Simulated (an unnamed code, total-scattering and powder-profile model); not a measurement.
**CaCo₂Sb₂: what the settings do to G(r)**

Space group I4/mmm (no. 139), a = 4.3095 Å, c = 10.9671 Å.

| site | atom | x | y | z |
| --- | --- | --- | --- | --- |
| 4e | Sb | 1/2 | 1/2 | 0.1359 |
| 4d | Co | 1/2 | 0 | 1/4 |
| 2a | Ca | 0 | 0 | 0 |

The structure is made up (other elements in a known structure type) and was relaxed with DFT (PBE) in that symmetry; it need not be stable.

G(r) = 4πr[ρ(r) − ρ₀] is calculated in real space: each pair gives a Gaussian of variance (Ui + Uj)(1 − δ₂/r² + Qbroad²r²) and weight bi bj/⟨b⟩², damped by exp(−(Qdamp r)²/2) and cut at Qmax. Base settings: X-ray weights (bi = Z), Uiso Sb 0.0096, Co 0.0116, Ca 0.0123 Å², Qmax 22 Å⁻¹, Qdamp 0.04 Å⁻¹, Qbroad 0 Å⁻¹, δ₂ 0 Å², r up to 12.0 Å.

Maxima of clear prominence from the shortest distance on (24 at most), r in Å (G in Å⁻²): 2.49 (2.4), 3.41 (0.9), 3.96 (0.6), 4.29 (0.5), 4.95 (1.8), 6.31 (3.2), 7.01 (1.7), 7.86 (-1.1), 8.25 (-0.2), 8.80 (4.3), 10.01 (-0.3), 10.92 (2.6), 11.69 (1.4).

Change: Qmax removed.

Maxima: 2.49 (2.4), 3.41 (0.9), 3.96 (0.6), 4.29 (0.5), 4.95 (1.8), 6.31 (3.2), 7.01 (1.7), 7.86 (-1.1), 8.25 (-0.2), 8.80 (4.3), 10.01 (-0.3), 10.92 (2.6), 11.70 (1.4). Against the base, the maximum nearest 2.49 Å goes from 2.4 to 2.4 Å⁻² (shells may merge or split there), the r.m.s. of G beyond 8.4 Å goes from 1.71 to 1.71 and the largest change of G is +0.0 Å⁻², at 10.3 Å. Qmax sets the resolution: a lower cut widens all peaks alike and adds ripples of period 2π/Qmax.

Change: Qmax to 12.

Maxima: 2.49 (1.9), 3.33 (0.5), 4.13 (0.7), 4.98 (1.7), 6.29 (3.0), 7.06 (2.0), 8.18 (-0.7), 8.85 (4.2), 10.00 (-0.3), 10.97 (2.9), 11.69 (1.1). Against the base, the maximum nearest 2.49 Å goes from 2.4 to 1.9 Å⁻² (shells may merge or split there), the r.m.s. of G beyond 8.4 Å goes from 1.71 to 1.67, the largest change of G is +0.6 Å⁻², at 4.2 Å and the ripple well below the shortest distance goes from 0.00 to 0.06. Qmax sets the resolution: a lower cut widens all peaks alike and adds ripples of period 2π/Qmax.

Change: the radiation to neutrons.

Maxima: 2.49 (1.3), 3.41 (3.1), 3.97 (0.6), 4.95 (0.5), 6.28 (2.5), 7.00 (3.1), 8.24 (0.1), 8.78 (3.3), 9.99 (-0.8), 11.06 (2.6), 11.73 (1.7). Against the base, the maximum nearest 2.49 Å goes from 2.4 to 1.3 Å⁻² (shells may merge or split there), the r.m.s. of G beyond 8.4 Å goes from 1.71 to 1.48 and the largest change of G is +2.2 Å⁻², at 3.4 Å. Distances stay, weights change with bi bj.

Change: Qdamp to 0.08.

Maxima: 2.49 (2.3), 3.41 (0.9), 3.96 (0.6), 4.29 (0.4), 4.95 (1.7), 6.31 (3.0), 7.01 (1.5), 8.25 (-0.2), 8.80 (3.6), 10.01 (-0.3), 10.92 (1.9), 11.69 (1.0). Against the base, the maximum nearest 2.49 Å goes from 2.4 to 2.3 Å⁻² (shells may merge or split there), the r.m.s. of G beyond 8.4 Å goes from 1.71 to 1.35 and the largest change of G is +0.8 Å⁻², at 12.0 Å. Qdamp scales G by exp(−(Qdamp r)²/2), so it lowers the near peaks least.

**Question.** One more setting was changed from the base, and the maxima became 2.49 (4.6), 3.02 (0.1), 3.42 (1.6), 3.96 (1.0), 4.30 (0.8), 4.94 (1.9), 6.31 (3.4), 7.01 (1.8), 7.86 (-1.1), 8.25 (-0.1), 8.80 (4.4), 10.01 (-0.3), 10.91 (2.6), 11.70 (1.5). Which, and how?

Against the base, the maximum nearest 2.49 Å goes from 2.4 to 4.6 Å⁻² (shells may merge or split there), the r.m.s. of G beyond 8.4 Å goes from 1.71 to 1.74, the largest change of G is +2.2 Å⁻², at 2.5 Å and the ripple well below the shortest distance goes from 0.00 to 0.04. The change: δ₂ to 4. δ₂ narrows mostly the nearest peaks, as correlated motion does.

Measured cost of a run of the study that this comes from (unnamed code, cell relaxation, PBE, spin-polarised, CaCo2Sb2, 5 atoms, k-mesh 9×9×9, cutoff 420 eV): 57 s on 4 threads of Arm Neoverse V2, shared host.

[A formula made up here can match a known compound.]
